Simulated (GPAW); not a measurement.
# A Rh chain with two B atoms in line: relaxation, then transmission at several levels

Aim: the conductance of a Rh chain with two B atoms in line after relaxation, and whether geometry, basis or functional moves it most.

Calculated with GPAW 26.7.0; GPAW LCAO, PAW setups; relaxation of the junction within the symmetry of its start, lead ends held, in the first sound run; inputs show where later runs differ.

## 1. Starting point

The cell holds 18 atoms: 16 Rh and 2 B. Its edges and angles: a = 9.000 Å, b = 9.000 Å, c = 39.857 Å, α = 90.0°, β = 90.0°, γ = 90.0°. Regions: left lead, 8 atoms (8 Rh); channel, 2 atoms (2 B); right lead, 8 atoms (8 Rh). Vacuum lies along a and b. The structure is stacked along c, and the current runs across the ab planes.

## 2. Relaxation

Transmission follows bond lengths closely, so the atoms between the held lead ends are relaxed first, within whatever symmetry the start has.

run.py reads:

```python
import json
from ase import Atoms
from ase.constraints import FixAtoms
from ase.optimize import BFGS
from gpaw import GPAW, FermiDirac

device = Atoms(
    ['Rh', 'Rh', 'Rh', 'Rh', 'Rh', 'Rh', 'Rh', 'Rh', 'B', 'B', 'Rh', 'Rh', 'Rh', 'Rh', 'Rh', 'Rh', 'Rh', 'Rh'],
    positions=[
        [4.50000, 4.50000, 1.15000],
        [4.50000, 4.50000, 3.45000],
        [4.50000, 4.50000, 5.75000],
        [4.50000, 4.50000, 8.05000],
        [4.50000, 4.50000, 10.35000],
        [4.50000, 4.50000, 12.65000],
        [4.50000, 4.50000, 14.95000],
        [4.50000, 4.50000, 17.25000],
        [4.50000, 4.50000, 19.15340],
        [4.50000, 4.50000, 20.70340],
        [4.50000, 4.50000, 22.60680],
        [4.50000, 4.50000, 24.90680],
        [4.50000, 4.50000, 27.20680],
        [4.50000, 4.50000, 29.50680],
        [4.50000, 4.50000, 31.80680],
        [4.50000, 4.50000, 34.10680],
        [4.50000, 4.50000, 36.40680],
        [4.50000, 4.50000, 38.70680]],
    cell=[[9.0, 0.0, 0.0], [0.0, 9.0, 0.0], [0.0, 0.0, 39.8568]],
    pbc=True)

device.set_constraint(FixAtoms([0, 1, 2, 3, 4, 5, 6, 11, 12, 13, 14, 15, 16, 17]))
device.calc = GPAW(mode='lcao', basis='dzp', xc='PBE', h=0.18,
                   kpts={'size': (1, 1, 2), 'gamma': True},
                   symmetry={'tolerance': 1e-3, 'extra_ids': [1, 1, 1, 1, 1, 1, 1, 0, 0, 0, 0, 1, 1, 1, 1, 1, 1, 1]},
                   occupations=FermiDirac(0.1), maxiter=250,
                   mixer=dict(beta=0.1, nmaxold=8, weight=100.0),
                   convergence=dict(density=0.0001), txt='relax.txt')
path = []
opt = BFGS(device, maxstep=0.15)
opt.attach(lambda: path.append((device.get_potential_energy(), device.positions.tolist(), device.get_forces().tolist())))
relaxed = bool(opt.run(fmax=0.05, steps=50))
json.dump(dict(relaxed=relaxed, path=path, positions=device.positions.tolist(), moments=device.get_magnetic_moments().tolist(),
               forces=device.get_forces(apply_constraint=False).tolist()), open('result.json', 'w'))
```

Run with:

```console
$ OMP_NUM_THREADS=1 OPENBLAS_NUM_THREADS=1 python run.py
```

Output:

```text
Step          Energy          fmax
BFGS:    0      -63.503237        3.185915
BFGS:    1      -63.702555        0.639136
BFGS:    2      -63.713421        0.294737
BFGS:    3      -63.717713        0.231968
BFGS:    4      -63.720070        0.090814
BFGS:    5      -63.720178        0.001108
```

The job ended after 14 min (1 thread of Arm Neoverse V2, shared host; peak memory 2.1 GiB).

Step by step:

```
step  energy less that of the first step (eV)  largest force (eV/Å)
   1                                   0.0000                3.1859
   2                                  -0.1985                0.6391
   3                                  -0.2087                0.2947
   4                                  -0.2122                0.2320
   5                                  -0.2136                0.0908
   6                                  -0.2137                0.0011
```

The atoms that moved most (Å):

```
atom     dx     dy      dz  length
 Rh8  0.000  0.000   0.050   0.050
Rh11  0.000  0.000  -0.050   0.050
 B10  0.000  0.000   0.043   0.043
  B9  0.000  0.000  -0.043   0.043
```

The relaxation lowered the energy of the cell by 0.214 eV (energies extrapolated to zero smearing; the optimiser's log prints free energies). The largest force left on a free atom is 0.0011 eV/Å.

## 3. Double-zeta polarised basis

Localised orbitals split the wire into layers that couple to their neighbours alone, which is what the Green's function method needs; double zeta with polarisation is the usual level for numbers.

This step: GPAW LCAO, PAW setups; Landauer transmission from Green's functions with principal layers (ASE), zero bias (GPAW 26.7.0).

run.py reads:

```python
import json
import numpy as np
from ase import Atoms
from ase.transport.calculators import TransportCalculator
from gpaw import GPAW, FermiDirac
from gpaw.lcao.tools import get_lcao_hamiltonian
from scipy.linalg import eigh

# The junction with lead layers at both ends, along the third cell vector
device = Atoms(
    ['Rh', 'Rh', 'Rh', 'Rh', 'Rh', 'Rh', 'Rh', 'Rh', 'B', 'B', 'Rh', 'Rh', 'Rh', 'Rh', 'Rh', 'Rh', 'Rh', 'Rh'],
    positions=[
        [4.50000, 4.50000, 1.15000],
        [4.50000, 4.50000, 3.45000],
        [4.50000, 4.50000, 5.75000],
        [4.50000, 4.50000, 8.05000],
        [4.50000, 4.50000, 10.35000],
        [4.50000, 4.50000, 12.65000],
        [4.50000, 4.50000, 14.95000],
        [4.50000, 4.50000, 17.30015],
        [4.50000, 4.50000, 19.11056],
        [4.50000, 4.50000, 20.74624],
        [4.50000, 4.50000, 22.55665],
        [4.50000, 4.50000, 24.90680],
        [4.50000, 4.50000, 27.20680],
        [4.50000, 4.50000, 29.50680],
        [4.50000, 4.50000, 31.80680],
        [4.50000, 4.50000, 34.10680],
        [4.50000, 4.50000, 36.40680],
        [4.50000, 4.50000, 38.70680]],
    cell=[[9.0, 0.0, 0.0], [0.0, 9.0, 0.0], [0.0, 0.0, 39.8568]],
    pbc=True)

# One principal layer of the lead: the first 5 atoms of the device
lead = Atoms(
    ['Rh', 'Rh', 'Rh', 'Rh', 'Rh'],
    positions=[
        [4.50000, 4.50000, 1.15000],
        [4.50000, 4.50000, 3.45000],
        [4.50000, 4.50000, 5.75000],
        [4.50000, 4.50000, 8.05000],
        [4.50000, 4.50000, 10.35000]],
    cell=[[9.0, 0.0, 0.0], [0.0, 9.0, 0.0], [0.0, 0.0, 11.5]],
    pbc=True)

settings = dict(mode='lcao', basis='dzp', xc='PBE', h=0.2,
                occupations=FermiDirac(0.1), maxiter=250,
                mixer=dict(beta=0.1, nmaxold=8, weight=100.0),
                convergence=dict(density=0.0001))
energies = np.arange(-2, 2 + 1e-9, 0.025)
eta = 0.0001
n1, n2 = 1, 1
# k and -k transmit alike, so half of the mesh across the current serves
mesh = [(i, j) for i in range(n1) for j in range(n2) if (i, j) <= (-i % n1, -j % n2)]
weights = np.array([1 if (i, j) == (-i % n1, -j % n2) else 2 for i, j in mesh]) / (n1 * n2)

# [... helper functions left out ...]
fermi_lead = ground_state(lead, (1, 1, 10), 'lead.txt')
fermi_device = ground_state(device, (1, 1, 2), 'device.txt')
# [... loop over the mesh left out, but for ...]
        # Shift the lead onto the potential of the device's first layer
        shift = ((H[:, 0, 0] - H0[:, 0, 0]) / S0[0, 0]).real.mean()
# [...]
kT = 8.617333e-5 * 300
bias = [0.1, 0.2, 0.5, 1.0, 1.5, 2.0]
# [... integrals and printing left out ...]
```

Output:

```text
basis functions: device 458, principal layer 135
Fermi level: lead -3.7264 eV, device -3.7637 eV; lead shifted by -0.0012 eV
largest coupling past the next layer 2.07e-04 eV, largest misfit of the first layer 0.238 eV
  E-E_F (eV)   T (one spin)  [channel counts left out]
    -2.000    6.8223e-01
    -1.975    6.8452e-01
    -1.950    6.8639e-01
    -1.925    6.8775e-01
    -1.900    6.8851e-01
    -1.875    6.8860e-01
    -1.850    6.8799e-01
    -1.825    6.8667e-01
    -1.800    6.8466e-01
    -1.775    6.8200e-01
    -1.750    6.7876e-01
    -1.725    6.7502e-01
    -1.700    6.7087e-01
    -1.675    6.6642e-01
    -1.650    6.6179e-01
    -1.625    6.5709e-01
[...]
1.825    2.3137e-01
     1.850    2.2587e-01
     1.875    2.2065e-01
     1.900    2.1569e-01
     1.925    2.1099e-01
     1.950    2.0652e-01
     1.975    2.0227e-01
     2.000    1.9822e-01
conductance at 300 K: 1.5994 G0 a cell; thermopower -0.1964 uV/K
current from the zero-bias T(E) at 0.1 V: 12.379 uA
current from the zero-bias T(E) at 0.2 V: 24.679 uA
current from the zero-bias T(E) at 0.5 V: 60.416 uA
current from the zero-bias T(E) at 1.0 V: 114.11 uA
current from the zero-bias T(E) at 1.5 V: 161.61 uA
current from the zero-bias T(E) at 2.0 V: 201.91 uA
```

The job ended after 3.8 min (1 thread; peak memory 1.6 GiB).

This step gave:

```yaml
conductance: 1.599 G₀
largest_coupling_past_the_next_principal_layer: 2.07e-4 eV
largest_misfit_of_the_first_principal_layer: 0.2382 eV
shift_that_aligns_the_lead: -0.001243 eV
basis_functions_of_the_junction: 458
basis_functions_of_a_principal_layer: 135
transmission_at_the_fermi_level_one_spin: 1.604
```

One spin. Transmission, zone mean against energy, zero at the Fermi level:

```
energy (eV)  transmission, zone mean
     -2.000                    0.682
     -1.900                    0.689
     -1.800                    0.685
     -1.700                    0.671
     -1.600                    0.652
     -1.500                    0.636
     -1.400                    0.628
     -1.300                    0.630
     -1.200                    0.645
     -1.100                    0.673
     -1.000                    0.718
     -0.900                    0.856
     -0.800                    0.969
     -0.700                     1.07
     -0.600                     1.15
     -0.500                     1.24
     -0.400                     1.34
     -0.300                     1.43
     -0.200                     1.52
     -0.100                     1.58
      0.000                     1.60
      0.100                     1.59
      0.200                     1.53
      0.300                     1.46
      0.400                     1.39
      0.500                     1.34
      0.600                     1.32
      0.700                     1.31
      0.800                     1.28
      0.900                     1.27
      1.000                    0.965
      1.100                    0.640
      1.200                    0.540
      1.300                    0.457
      1.400                    0.401
      1.500                    0.339
      1.600                    0.297
      1.700                    0.264
      1.800                    0.237
      1.900                    0.216
      2.000                    0.198
```

Not self-consistent under bias; the bias window is split evenly. Current through one cell, from the zero-bias transmission against bias:

```
bias (V)  current through one cell, from the zero-bias transmission (μA)
   0.100                                                            12.4
   0.200                                                            24.7
   0.500                                                            60.4
   1.000                                                             114
   1.500                                                             162
   2.000                                                             202
```

Transmission of the three most open eigenchannels against energy, zero at the Fermi level:

```
energy (eV)  channel 1  channel 2  channel 3
     -2.000      0.251      0.251      0.181
     -1.800      0.255      0.255      0.176
     -1.600      0.239      0.239      0.175
     -1.400      0.222      0.222      0.183
     -1.200      0.219      0.219      0.207
     -1.000      0.261      0.229      0.229
     -0.800      0.473      0.248      0.248
     -0.600      0.598      0.278      0.278
     -0.400      0.685      0.327      0.327
     -0.200      0.747      0.386      0.386
      0.000      0.761      0.422      0.422
      0.200      0.725      0.405      0.405
      0.400      0.686      0.351      0.351
      0.600      0.727      0.298      0.298
      0.800      0.805      0.239      0.239
      1.000      0.756      0.105      0.105
      1.200      0.540     7.0e-8    2.7e-10
      1.400      0.401     7.2e-8    5.7e-10
      1.600      0.297     7.4e-8    1.9e-12
      1.800      0.237     7.6e-8    1.8e-12
      2.000      0.198     7.8e-8    1.8e-12
```

Couplings past the next layer reach 2.1e-4 eV, small enough to drop; the matrix elements of the cell's first layer differ from the bulk lead's by up to 0.24 eV. That layer keeps its own values in the calculation, and only beyond it is the lead taken as perfect. The Fermi levels of lead and junction count from different zeros of potential, one for each periodic cell; with both set to zero, the small remaining shift is what aligns them. By hand: G = 1.599 × 77.48 μS = 124 μS, a resistance of 8.07 kΩ; at 0.1 V a linear junction would pass 12.4 μA, and the integral over the bias window gives 12.4 μA.

## 4. GPAW, szp: basis = "szp(dzp)"

One radial function a shell plus polarisation makes the matrices smaller; the question is what that costs.

run.py, as its differences from that of step 3:

```diff
@@ -45,3 +45,3 @@
 
-settings = dict(mode='lcao', basis='dzp', xc='PBE', h=0.2,
+settings = dict(mode='lcao', basis='szp(dzp)', xc='PBE', h=0.2,
                 occupations=FermiDirac(0.1), maxiter=250,
```

Output:

```text
basis functions: device 258, principal layer 75
Fermi level: lead -3.6290 eV, device -3.7088 eV; lead shifted by -0.0006 eV
largest coupling past the next layer 2.08e-04 eV, largest misfit of the first layer 0.245 eV
  E-E_F (eV)   T (one spin)  [channel counts left out]
    -2.000    5.9670e-01
    -1.975    5.9793e-01
    -1.950    5.9882e-01
    -1.925    5.9932e-01
    -1.900    5.9935e-01
    -1.875    5.9890e-01
    -1.850    5.9794e-01
    -1.825    5.9649e-01
    -1.800    5.9458e-01
    -1.775    5.9225e-01
    -1.750    5.8956e-01
    -1.725    5.8658e-01
    -1.700    5.8341e-01
    -1.675    5.8012e-01
    -1.650    5.7681e-01
    -1.625    5.7356e-01
[...]
1.825    1.9802e-01
     1.850    1.9346e-01
     1.875    1.8914e-01
     1.900    1.8506e-01
     1.925    1.8118e-01
     1.950    1.7751e-01
     1.975    1.7403e-01
     2.000    1.7071e-01
conductance at 300 K: 1.6781 G0 a cell; thermopower -0.3231 uV/K
current from the zero-bias T(E) at 0.1 V: 12.987 uA
current from the zero-bias T(E) at 0.2 V: 25.883 uA
current from the zero-bias T(E) at 0.5 V: 63.271 uA
current from the zero-bias T(E) at 1.0 V: 119.08 uA
current from the zero-bias T(E) at 1.5 V: 167.93 uA
current from the zero-bias T(E) at 2.0 V: 207.97 uA
```

Elapsed: 2.3 min, on 1 thread; peak memory 1.5 GiB.

This step gave:

- conductance: 1.678 G₀
- largest coupling past the next principal layer: 2.08e-4 eV
- largest misfit of the first principal layer: 0.2447 eV
- shift that aligns the lead: -6.20e-4 eV
- basis functions of the junction: 258
- basis functions of a principal layer: 75
- transmission at the Fermi level (one spin): 1.684

One spin. Transmission, zone mean against energy, zero at the Fermi level:

energy (eV), transmission, zone mean and a bar from the least value:
```
   -2.000       0.60 ########
   -1.900       0.60 ########
   -1.800       0.59 ########
   -1.700       0.58 ########
   -1.600       0.57 ########
   -1.500       0.56 ########
   -1.400       0.56 ########
   -1.300       0.57 ########
   -1.200       0.59 ########
   -1.100       0.62 #########
   -1.000       0.68 ##########
   -0.900       0.78 ############
   -0.800       0.92 ###############
   -0.700       1.03 #################
   -0.600       1.14 ###################
   -0.500       1.24 #####################
   -0.400       1.36 ########################
   -0.300       1.48 ##########################
   -0.200       1.58 ############################
   -0.100       1.65 #############################
    0.000       1.68 ##############################
    0.025       1.68 ##############################
    0.100       1.67 ##############################
    0.200       1.61 #############################
    0.300       1.53 ###########################
    0.400       1.47 ##########################
    0.500       1.43 #########################
    0.600       1.41 #########################
    0.700       1.40 ########################
    0.800       1.38 ########################
    0.900       1.28 ######################
    1.000       0.92 ###############
    1.100       0.58 ########
    1.200       0.48 ######
    1.300       0.40 ####
    1.400       0.34 ###
    1.500       0.29 ##
    1.600       0.25 ##
    1.700       0.23 #
    1.800       0.20 #
    1.900       0.19 
    2.000       0.17
```

Not self-consistent under bias; the bias window is split evenly. Table of current through one cell, from the zero-bias transmission by bias:

```
bias (V)  current through one cell, from the zero-bias transmission (μA)
   0.100                                                            13.0
   0.200                                                            25.9
   0.500                                                            63.3
   1.000                                                             119
   1.500                                                             168
   2.000                                                             208
```

The transmission of the three most open eigenchannels by energy, zero at the Fermi level:

```
energy (eV)  channel 1  channel 2  channel 3
     -2.000      0.209      0.209      0.179
     -1.800      0.210      0.210      0.175
     -1.600      0.197      0.197      0.176
     -1.400      0.187      0.187      0.186
     -1.200      0.211      0.189      0.189
     -1.000      0.272      0.203      0.203
     -0.800      0.464      0.226      0.226
     -0.600      0.610      0.263      0.263
     -0.400      0.720      0.321      0.321
     -0.200      0.793      0.394      0.394
      0.000      0.802      0.441      0.441
      0.200      0.755      0.428      0.428
      0.400      0.714      0.377      0.377
      0.600      0.759      0.328      0.328
      0.800      0.839      0.269      0.269
      1.000      0.709      0.107      0.107
      1.200      0.477     4.1e-9    3.5e-10
      1.400      0.337     4.2e-9    1.8e-11
      1.600      0.253     4.3e-9          0
      1.800      0.203     4.3e-9          0
      2.000      0.171     4.4e-9          0
```

The conductance, 1.68 G₀, lies 4.9 % above that of the dzp run.

## 5. Minimal basis

One function for each valence shell of the setup, as for a first survey of a large system.

run.py, as its differences from that of step 4:

```diff
@@ -45,3 +45,3 @@
 
-settings = dict(mode='lcao', basis='szp(dzp)', xc='PBE', h=0.2,
+settings = dict(mode='lcao', basis='sz(dzp)', xc='PBE', h=0.2,
                 occupations=FermiDirac(0.1), maxiter=250,
```

Output:

```text
basis functions: device 200, principal layer 60
Fermi level: lead -3.6415 eV, device -3.7305 eV; lead shifted by -0.0007 eV
largest coupling past the next layer 2.07e-04 eV, largest misfit of the first layer 0.142 eV
  E-E_F (eV)   T (one spin)  channels
    -2.000    6.2225e-01    1.0000
    -1.975    6.2349e-01    1.0000
    -1.950    6.2437e-01    3.0000
[...]
1.975    1.8097e-01    1.0000
     2.000    1.7825e-01    1.0000
conductance at 300 K: 1.7005 G0 a cell; thermopower -0.224 uV/K
current from the zero-bias T(E) at 0.1 V: 13.16 uA
current from the zero-bias T(E) at 0.2 V: 26.229 uA
current from the zero-bias T(E) at 0.5 V: 64.139 uA
current from the zero-bias T(E) at 1.0 V: 120.97 uA
current from the zero-bias T(E) at 1.5 V: 171.04 uA
current from the zero-bias T(E) at 2.0 V: 211.83 uA
```

Run time: 1.7 min. Hardware: 1 thread; peak memory 1.4 GiB.

Numbers from this step:

```yaml
conductance: 1.700 G₀
largest_coupling_past_the_next_principal_layer: 2.07e-4 eV
largest_misfit_of_the_first_principal_layer: 0.1416 eV
shift_that_aligns_the_lead: -7.35e-4 eV
basis_functions_of_the_junction: 200
basis_functions_of_a_principal_layer: 60
transmission_at_the_fermi_level_one_spin: 1.706
open_channels_of_the_lead_at_the_fermi_level_one_spin: 4
```

One spin. Table of transmission, zone mean by energy, zero at the Fermi level:

```
energy (eV)  transmission, zone mean
     -2.000                    0.622
     -1.900                    0.625
     -1.800                    0.620
     -1.700                    0.610
     -1.600                    0.598
     -1.500                    0.589
     -1.400                    0.587
     -1.300                    0.596
     -1.200                    0.617
     -1.100                    0.652
     -1.000                    0.726
     -0.900                    0.848
     -0.800                    0.968
     -0.700                     1.07
     -0.600                     1.17
     -0.500                     1.28
     -0.400                     1.40
     -0.300                     1.51
     -0.200                     1.61
     -0.100                     1.68
      0.000                     1.71
      0.100                     1.69
      0.200                     1.63
      0.300                     1.55
      0.400                     1.49
      0.500                     1.45
      0.600                     1.44
      0.700                     1.42
      0.800                     1.40
      0.900                     1.24
      1.000                    0.862
      1.100                    0.544
      1.200                    0.445
      1.300                    0.372
      1.400                    0.318
      1.500                    0.278
      1.600                    0.247
      1.700                    0.223
      1.800                    0.205
      1.900                    0.190
      2.000                    0.178
```

The conductance, 1.70 G₀, lies 6.3 % above that of the dzp run.

[end of part 1 of 2]

[Logs are printed without paths, hosts, clocks, repeated set-up lines and the standing remarks that a program may print on its own settings, such as how far it seeks lower states.]

[Hosts, paths, dates, database ids (printed as entryN), source tags and the programs' standing remarks are cut or masked in the printed files.]
